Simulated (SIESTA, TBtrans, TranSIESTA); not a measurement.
# Green-function transport: In chain with one H atom in line, part 2 of 2

Wanted: T(E) and the current-voltage curve of In chain with one H atom in line. The current runs along the third cell vector; the first and last atoms are layers of the leads.

SIESTA 5.4.2, TranSIESTA 5.4.2 and TBtrans 5.4.2; PBE, numerical atomic orbitals (SZP), PseudoDojo norm-conserving files converted to PSML; Green functions with half-infinite leads (the session's first sound run).

So far, transmission at the Fermi level: step 4 (T(E) at 0 V, case first run) 2.81; step 6 (bias 0.1 V) 2.78; step 8 (bias 0.2 V) 2.47.

## (9) The open system under bias, bias 0.4 V

This step: PBE, numerical atomic orbitals (SZP), PseudoDojo norm-conserving files converted to PSML; open system by non-equilibrium Green functions (TranSIESTA 5.4.2).

The bias moves on to 0.4 V from the last converged density.

Input file DEV.fdf:

```
SystemLabel DEV
NumberOfAtoms 11
NumberOfSpecies 2
%block ChemicalSpeciesLabel
  1 49 In
  2 1 H
%endblock ChemicalSpeciesLabel
LatticeConstant 1.0 Ang
%block LatticeVectors
  9.000000 0.000000 0.000000
  0.000000 9.000000 0.000000
  0.000000 0.000000 29.944400
%endblock LatticeVectors
AtomicCoordinatesFormat Ang
%block AtomicCoordinatesAndAtomicSpecies
  4.500000 4.500000 1.475000 1
  4.500000 4.500000 4.425000 1
  4.500000 4.500000 7.375000 1
  4.500000 4.500000 10.325000 1
  4.500000 4.500000 13.275000 1
  4.500000 4.500000 14.972200 2
  4.500000 4.500000 16.669400 1
  4.500000 4.500000 19.619400 1
  4.500000 4.500000 22.569400 1
  4.500000 4.500000 25.519400 1
  4.500000 4.500000 28.469400 1
%endblock AtomicCoordinatesAndAtomicSpecies
XC.Functional GGA
XC.Authors PBE
PAO.BasisSize SZP
PAO.EnergyShift 0.01 Ry
PAO.SplitNorm 0.15
Mesh.Cutoff 250 Ry
ElectronicTemperature 300 K
Spin non-polarized
MaxSCFIterations 120
SCF.MustConverge true
SCF.DM.Tolerance 0.002
SCF.H.Tolerance 0.03 eV
TS.SCF.DM.Tolerance 0.0001
TS.SCF.H.Tolerance 3.675e-04 Ry
SCF.Mixer.Method Pulay
SCF.Mixer.Weight 0.1
SCF.Mixer.History 4
WriteMullikenPop 1
%block kgrid.MonkhorstPack
  1 0 0 0.0
  0 1 0 0.0
  0 0 6 0.0
%endblock kgrid.MonkhorstPack
%block TS.Elecs
  Left
  Right
%endblock TS.Elecs
%block TS.Elec.Left
  HS ELEC.TSHS
  DM-init bulk
  chemical-potential Left
  semi-inf-direction -A3
  electrode-position 1
  bulk true
  Eta 0.0001 eV
  Out-of-core true
  tbt.Out-of-core false
%endblock TS.Elec.Left
%block TS.Elec.Right
  HS ELEC.TSHS
  DM-init bulk
  chemical-potential Right
  semi-inf-direction +A3
  electrode-position end -1
  bulk true
  Eta 0.0001 eV
  Out-of-core true
  tbt.Out-of-core false
%endblock TS.Elec.Right
%block TS.ChemPots
  Left
  Right
%endblock TS.ChemPots
%block TS.ChemPot.Left
  mu V/2
  contour.eq
    begin
      C-Left
      T-Left
    end
%endblock TS.ChemPot.Left
%block TS.Contour.C-Left
  part circle
  from -40.0 eV + V/2 to -10 kT + V/2
  points 25
  method g-legendre
%endblock TS.Contour.C-Left
%block TS.Contour.T-Left
  part tail
  from prev to inf
  points 10
  method g-fermi
%endblock TS.Contour.T-Left
%block TS.ChemPot.Right
  mu -V/2
  contour.eq
    begin
      C-Right
      T-Right
    end
%endblock TS.ChemPot.Right
%block TS.Contour.C-Right
  part circle
  from -40.0 eV - V/2 to -10 kT - V/2
  points 25
  method g-legendre
%endblock TS.Contour.C-Right
%block TS.Contour.T-Right
  part tail
  from prev to inf
  points 10
  method g-fermi
%endblock TS.Contour.T-Right
TS.Elecs.Neglect.Principal true
TS.Contours.Eq.Pole 2.5 eV
%block TS.Contours.nEq
  neq
%endblock TS.Contours.nEq
%block TS.Contour.nEq.neq
  part line
  from -|V|/2 - 5 kT to |V|/2 + 5 kT
  delta 0.02 eV
  method mid-rule
%endblock TS.Contour.nEq.neq
SaveElectrostaticPotential true
DM.UseSaveDM true
SolutionMethod transiesta
TS.Voltage 0.4 eV
TS.SCF.dQ.Converge false
TS.Contours.nEq.Eta 0.005 eV
```

The run is started by

```
$ OMP_NUM_THREADS=1 mpirun -n 2 siesta DEV.fdf > main.scf0.4.out
```

The job ended after 28 s (2 MPI ranks of Arm Neoverse V1, shared host; peak memory 0.75 GiB).

Electrostatic, mean over the points within 1.5 Å of the atoms' projections. Table of potential energy less that at 0 V, bias 0.4 V by z:

| z (Å) | potential energy less that at 0 V, bias 0.4 V (eV) |
| --- | --- |
| 0 | 0.200 |
| 1 | 0.175 |
| 2 | 0.147 |
| 3 | 0.114 |
| 4 | 0.0789 |
| 5 | 0.0449 |
| 6 | 0.0222 |
| 7 | 0.0323 |
| 8 | 0.0280 |
| 9 | -0.187 |
| 10 | -0.382 |
| 11 | -0.311 |
| 12 | -0.187 |
| 13 | -0.102 |
| 14 | -0.0860 |
| 15 | -0.100 |
| 16 | -0.117 |
| 17 | -0.135 |
| 18 | -0.125 |
| 19 | -0.145 |
| 20 | -0.164 |
| 21 | -0.175 |
| 22 | -0.200 |
| 23 | -0.188 |
| 24 | -0.164 |
| 25 | -0.153 |
| 26 | -0.151 |
| 27 | -0.156 |
| 28 | -0.166 |
| 29 | -0.182 |

The open region is not held to a fixed charge; it ends 0.059 electron under neutrality, which can shift levels. The potential overshoots the leads' levels inside the junction.

## (10) Transmission and current under bias, bias 0.4 V

This step: PBE, numerical atomic orbitals (SZP), PseudoDojo norm-conserving files converted to PSML; open system by non-equilibrium Green functions (TBtrans 5.4.2).

Input file TBT.fdf:

```
TS.Voltage 0.4 eV
%block TBT.k
  1 0 0 0.0
  0 1 0 0.0
  0 0 1 0.0
%endblock TBT.k
%block TBT.Contour.line
  from -2.0125 eV to 2.0125 eV
  delta 0.025 eV
  method mid-rule
%endblock TBT.Contour.line
TBT.T.Bulk true
TBT.DOS.Gf true
TBT.T.Eig 3
TBT.Elecs.Eta 0.0001 eV
TBT.DOS.A true
TBT.Current.Orb true
%include DEV.fdf
```

The run is started by

```
$ OMP_NUM_THREADS=1 mpirun -n 2 tbtrans TBT.fdf > main.tbt0.4.out
```

Run time: 1.4 s. Hardware: 2 MPI ranks; peak memory 0.18 GiB.

One spin; bias 0.4 V; set to 0 where a lead has no channel. Table of transmission by energy, zero at the mean Fermi level:

energy (eV), transmission and a bar:
```
   -2.000       0.00 
   -1.900       0.00 
   -1.800       0.00 
   -1.700       0.00 
   -1.600       0.00 
   -1.500       0.00 
   -1.400       0.00 
   -1.300       0.00 
   -1.200       0.00 
   -1.100       0.00 
   -1.000       0.35 ####
   -0.900       0.51 #####
   -0.800       0.60 ######
   -0.700       0.67 #######
   -0.600       0.71 #######
   -0.500       0.74 ########
   -0.400       0.77 ########
   -0.300       0.79 ########
   -0.200       0.81 #########
   -0.100       0.83 #########
    0.000       0.84 #########
    0.100       2.08 ######################
    0.200       2.39 #########################
    0.300       2.51 ##########################
    0.400       2.58 ###########################
    0.500       2.63 ############################
    0.600       2.68 ############################
    0.700       2.73 #############################
    0.800       2.77 #############################
    0.900       2.81 ##############################
    1.000       2.83 ##############################
    1.100       2.85 ##############################
    1.175       2.85 ##############################
    1.200       2.85 ##############################
    1.300       2.84 ##############################
    1.400       2.83 ##############################
    1.500       2.80 #############################
    1.600       2.77 #############################
    1.700       2.73 #############################
    1.800       2.70 ############################
    1.900       2.66 ############################
    2.000       2.62 ############################
```

The current is 41.4 μA for both spins, so I/V is 1.34 G0. TBtrans prints one spin, half of that. It rests on the potential of the step before, which overshoots the leads' levels, so it shares that doubt.

## (11) Self-consistent junction under bias, bias 0.7 V

This step: PBE, numerical atomic orbitals (SZP), PseudoDojo norm-conserving files converted to PSML; open system by non-equilibrium Green functions (TranSIESTA 5.4.2).

The bias moves on to 0.7 V from the last converged density.

DEV.fdf: that of step 9 with these lines changed.

```diff
@@ -134,3 +134,3 @@
 SolutionMethod transiesta
-TS.Voltage 0.4 eV
+TS.Voltage 0.7 eV
 TS.SCF.dQ.Converge false
```

The run is started by

```
$ OMP_NUM_THREADS=1 mpirun -n 2 siesta DEV.fdf > main.scf0.7.out
```

Run time: 29 s. Hardware: 2 MPI ranks; peak memory 0.75 GiB.

Electrostatic, mean over the points within 1.5 Å of the atoms' projections. The potential energy less that at 0 V, bias 0.7 V by z:

z (Å), potential energy less that at 0 V, bias 0.7 V (eV) and a bar from the least value:
```
        0      0.350 ##############################
        1      0.313 #############################
        2      0.269 ###########################
        3      0.219 ##########################
        4      0.166 ########################
        5      0.115 #######################
        6      0.085 ######################
        7      0.111 #######################
        8      0.111 #######################
        9     -0.254 ###########
       10     -0.625 
       11     -0.534 ###
       12     -0.373 ########
       13     -0.260 ###########
       14     -0.225 ############
       15     -0.232 ############
       16     -0.253 ###########
       17     -0.275 ###########
       18     -0.248 ############
       19     -0.277 ###########
       20     -0.308 ##########
       21     -0.321 #########
       22     -0.355 ########
       23     -0.339 #########
       24     -0.302 ##########
       25     -0.283 ###########
       26     -0.278 ###########
       27     -0.285 ##########
       28     -0.300 ##########
       29     -0.323 #########
```

The open region is not held to a fixed charge; it ends 0.096 electron under neutrality, which can shift levels. The potential overshoots the leads' levels inside the junction.

## (12) Side by side

The runs compared:

| bias (V) | excess charge of the open region (e) |
| --- | --- |
| 0.1 | -0.00108 |
| 0.2 | -0.021 |
| 0.4 | -0.0588 |
| 0.7 | -0.0961 |

The potential energy less that at 0 V (0.1) oscillates, so the rows of the table below give means over windows of 5.72 Å about each position, cut where the curve ends. Its maxima inside the range that stand out by 2 % of the span (Å: eV): 7.6: 0.0308, 13.3: 0.0155, 19.4: -0.00556, 24.7: -0.0346. Its minima: 5.9: 0.0251, 10.3: -0.0262, 16.7: -0.0138, 22.3: -0.0436.

The runs together. Potential energy less that at 0 V against z; means over each step:

| z (Å) | 0.1 (eV) | 0.2 (eV) | 0.4 (eV) | 0.7 (eV) |
| --- | --- | --- | --- | --- |
| 2.86 | 0.0368 | 0.0595 | 0.116 | 0.222 |
| 8.58 | 0.00546 | -0.0501 | -0.137 | -0.191 |
| 14.30 | 0.00118 | -0.0217 | -0.122 | -0.273 |
| 20.02 | -0.0188 | -0.0592 | -0.162 | -0.302 |
| 25.74 | -0.0380 | -0.0756 | -0.161 | -0.295 |

## (13) Transmission and current under bias, bias 0.7 V

This step: PBE, numerical atomic orbitals (SZP), PseudoDojo norm-conserving files converted to PSML; open system by non-equilibrium Green functions (TBtrans 5.4.2).

TBT.fdf: that of step 10 with these lines changed.

```diff
@@ -1,2 +1,2 @@
-TS.Voltage 0.4 eV
+TS.Voltage 0.7 eV
 %block TBT.k
```

The run is started by

```
$ OMP_NUM_THREADS=1 mpirun -n 2 tbtrans TBT.fdf > main.tbt0.7.out
```

Run time: 1.4 s. Hardware: 2 MPI ranks; peak memory 0.18 GiB.

One spin; bias 0.7 V; set to 0 where a lead has no channel. Transmission against energy, zero at the mean Fermi level:

energy (eV), transmission and a bar:
```
   -2.000       0.00 
   -1.800       0.00 
   -1.600       0.61 ######
   -1.400       0.00 
   -1.200       0.00 
   -1.000       0.00 
   -0.800       0.53 #####
   -0.600       0.71 #######
   -0.400       0.79 ########
   -0.200       0.84 #########
    0.000       0.86 #########
    0.200       1.34 ##############
    0.400       2.36 ########################
    0.600       2.65 ###########################
    0.800       2.83 #############################
    1.000       2.90 ##############################
    1.050       2.90 ##############################
    1.200       2.88 ##############################
    1.400       2.80 #############################
    1.600       2.69 ############################
    1.800       2.58 ###########################
    2.000       2.47 #########################
```

The current is 59.6 μA for both spins, so I/V is 1.10 G0. TBtrans prints one spin, half of that. It rests on the potential of the step before, which overshoots the leads' levels, so it shares that doubt.

## (14) The series together

Results by setting:

| bias (V) | current (A, both spins) |
| --- | --- |
| 0.1 | 2.11e-5 |
| 0.2 | 3.25e-5 |
| 0.4 | 4.14e-5 |
| 0.7 | 5.96e-5 |

The runs together. Transmission against energy, zero at the mean Fermi level:

| energy (eV) | 0.1 | 0.2 | 0.4 | 0.7 |
| --- | --- | --- | --- | --- |
| -2.000 | 0.355 | 0 | 0 | 0 |
| -1.800 | 0 | 0 | 0 | 0 |
| -1.600 | 0 | 0 | 0 | 0.615 |
| -1.400 | 0 | 0 | 0 | 0 |
| -1.200 | 0.0797 | 0 | 0 | 0 |
| -1.000 | 0.464 | 0.448 | 0.348 | 0 |
| -0.800 | 0.612 | 0.611 | 0.604 | 0.531 |
| -0.600 | 0.695 | 0.700 | 0.710 | 0.713 |
| -0.400 | 0.749 | 0.755 | 0.771 | 0.791 |
| -0.200 | 0.787 | 0.794 | 0.813 | 0.835 |
| 0.000 | 2.78 | 2.47 | 0.842 | 0.864 |
| 0.200 | 2.81 | 2.72 | 2.39 | 1.34 |
| 0.300 | 2.82 | 2.74 | 2.51 | 2.11 |
| 0.400 | 2.81 | 2.75 | 2.58 | 2.36 |
| 0.600 | 2.80 | 2.75 | 2.68 | 2.65 |
| 0.800 | 2.79 | 2.77 | 2.77 | 2.83 |
| 1.000 | 2.77 | 2.79 | 2.83 | 2.90 |
| 1.050 | 2.77 | 2.79 | 2.84 | 2.90 |
| 1.150 | 2.76 | 2.79 | 2.85 | 2.89 |
| 1.175 | 2.75 | 2.79 | 2.85 | 2.89 |
| 1.200 | 2.75 | 2.79 | 2.85 | 2.88 |
| 1.400 | 2.73 | 2.78 | 2.83 | 2.80 |
| 1.600 | 2.71 | 2.75 | 2.77 | 2.69 |
| 1.800 | 2.69 | 2.71 | 2.70 | 2.58 |
| 2.000 | 2.66 | 2.67 | 2.62 | 2.47 |

## (15) The I-V curve, case first run

This step: PBE, numerical atomic orbitals (SZP), PseudoDojo norm-conserving files converted to PSML; open system by non-equilibrium Green functions (SIESTA post-processed).

The currents of all voltages are gathered, beside the estimate that a fixed zero-bias T(E) would give.

Table of current through one cell, both spins by bias:

| bias (V) | self-consistent (μA) | from the zero-bias transmission (μA) |
| --- | --- | --- |
| 0.000 | 0 | 0 |
| 0.100 | 21.1 | 21.7 |
| 0.200 | 32.5 | 43.2 |
| 0.400 | 41.4 | 80.3 |
| 0.700 | 59.6 | 123 |

## (16) The junction at zero bias: split = 0.1

This step: PBE, numerical atomic orbitals (SZP), PseudoDojo norm-conserving files converted to PSML; open system by non-equilibrium Green functions (TranSIESTA 5.4.2).

Changed here: split 0.1. The split norm shapes the second zeta. The electrode was run again at this level first.

DEV.fdf: that of step 11 with these lines changed.

```diff
@@ -31,3 +31,3 @@
 PAO.EnergyShift 0.01 Ry
-PAO.SplitNorm 0.15
+PAO.SplitNorm 0.1
 Mesh.Cutoff 250 Ry
@@ -35,3 +35,3 @@
 Spin non-polarized
-MaxSCFIterations 120
+MaxSCFIterations 200
 SCF.MustConverge true
@@ -40,6 +40,6 @@
 TS.SCF.DM.Tolerance 0.0001
-TS.SCF.H.Tolerance 3.675e-04 Ry
+TS.SCF.H.Tolerance 2.205e-04 Ry
 SCF.Mixer.Method Pulay
 SCF.Mixer.Weight 0.1
-SCF.Mixer.History 4
+SCF.Mixer.History 10
 WriteMullikenPop 1
@@ -134,3 +134,3 @@
 SolutionMethod transiesta
-TS.Voltage 0.7 eV
+TS.Voltage 0 eV
 TS.SCF.dQ.Converge false
```

The run is started by

```
$ OMP_NUM_THREADS=1 mpirun -n 2 siesta DEV.fdf > main.v0.scf0.out
```

Elapsed: 39 s, on 2 MPI ranks; peak memory 0.75 GiB.

This step gave:

| Item | Value |
| --- | --- |
| excess charge of the open region | 0.00291 e |

The open region is not held to a fixed charge; it ends 0.0029 electron over neutrality, which is small. The largest force on an atom between the electrode layers and over 3 Å from them is 2.6 eV/Å, so this geometry lies well off its minimum at this level.

## (17) Transmission at zero bias: split = 0.1

This step: PBE, numerical atomic orbitals (SZP), PseudoDojo norm-conserving files converted to PSML; open system by non-equilibrium Green functions (TBtrans 5.4.2).

TBT.fdf: that of step 13 with these lines changed.

```diff
@@ -1,2 +1,2 @@
-TS.Voltage 0.7 eV
+TS.Voltage 0 eV
 %block TBT.k
```

The run is started by

```
$ OMP_NUM_THREADS=1 mpirun -n 2 tbtrans TBT.fdf > main.v0.tbt0.out
```

Elapsed: 1.4 s, on 2 MPI ranks; peak memory 0.19 GiB.

Numbers from this step:

```
transmission at the Fermi level : 2.813
```

One spin; set to 0 where a lead has no channel. The transmission by energy, zero at the Fermi level:

energy (eV), transmission and a bar:
```
   -2.000       0.56 ######
   -1.900       0.00 
   -1.800       0.00 
   -1.700       0.00 
   -1.600       0.00 
   -1.500       0.00 
   -1.400       0.00 
   -1.300       0.00 
   -1.200       0.16 ##
   -1.100       0.35 ####
   -1.000       0.47 #####
   -0.900       0.55 ######
   -0.800       0.61 ######
   -0.700       0.66 #######
   -0.600       0.69 #######
   -0.500       0.72 ########
   -0.400       0.75 ########
   -0.300       0.77 ########
   -0.200       0.79 ########
   -0.100       2.80 ##############################
    0.000       2.81 ##############################
    0.100       2.82 ##############################
    0.200       2.83 ##############################
    0.275       2.83 ##############################
    0.300       2.83 ##############################
    0.400       2.82 ##############################
    0.500       2.82 ##############################
    0.600       2.81 ##############################
    0.700       2.80 ##############################
    0.800       2.79 ##############################
    0.900       2.78 #############################
    1.000       2.77 #############################
    1.100       2.76 #############################
    1.200       2.74 #############################
    1.300       2.73 #############################
    1.400       2.72 #############################
    1.500       2.71 #############################
    1.600       2.70 #############################
    1.700       2.69 #############################
    1.800       2.68 ############################
    1.900       2.67 ############################
    2.000       2.65 ############################
```

The conductance is 2.81 G0, within 0.5 % of that of the case first run. The largest eigenchannels at the Fermi level pass 1.00, 1.00 and 0.81.

## (18) The I-V curve, case split 0.1

This step: PBE, numerical atomic orbitals (SZP), PseudoDojo norm-conserving files converted to PSML; open system by non-equilibrium Green functions (SIESTA post-processed).

The current through one cell, both spins by bias:

| bias (V) | self-consistent (μA) | from the zero-bias transmission (μA) |
| --- | --- | --- |
| 0.0000 | 0 | 0 |
| 0.1000 | 21.1 | 21.7 |
| 0.2000 | 32.5 | 43.2 |

## (19) Results

```json
{
  "conductance, first run": "2.81 G₀",
  "conductance, split 0.1": "2.81 G₀",
  "current at 0.7 V, first run": "59.6 μA",
  "current at 0.2 V, split 0.1": "32.5 μA"
}
```

What this shows: The junction conducts 2.81 G0 at zero bias and carries 59.6 μA at 0.7 V. In the case first run the junction passes 94 % of what the lead's channels allow, close to ballistic. At 0.7 V the self-consistent current is 0.48 times what the zero-bias transmission gives. Under bias the potential overshoots the leads' levels inside the junction. The geometry stands as built, unrelaxed; at zero bias the first case bears forces up to 2.6 eV/Å on atoms away from the electrode layers. The leads are evenly spaced chains of single atoms, an idealisation: real ones can dimerise or buckle, and some carry moments. Of the session's 20 records, 5 are not shown: repeated electrode runs and relaxations, cycles of the same form as earlier ones, some side tests of settings, or summaries that rest on unsound runs.

[Logs are printed without paths, hosts, clocks, repeated set-up lines and the standing remarks that a program may print on its own settings, such as how far it seeks lower states.]

[Hosts, paths, dates, database ids (printed as entryN), source tags and the programs' standing remarks are cut or masked in the printed files.]
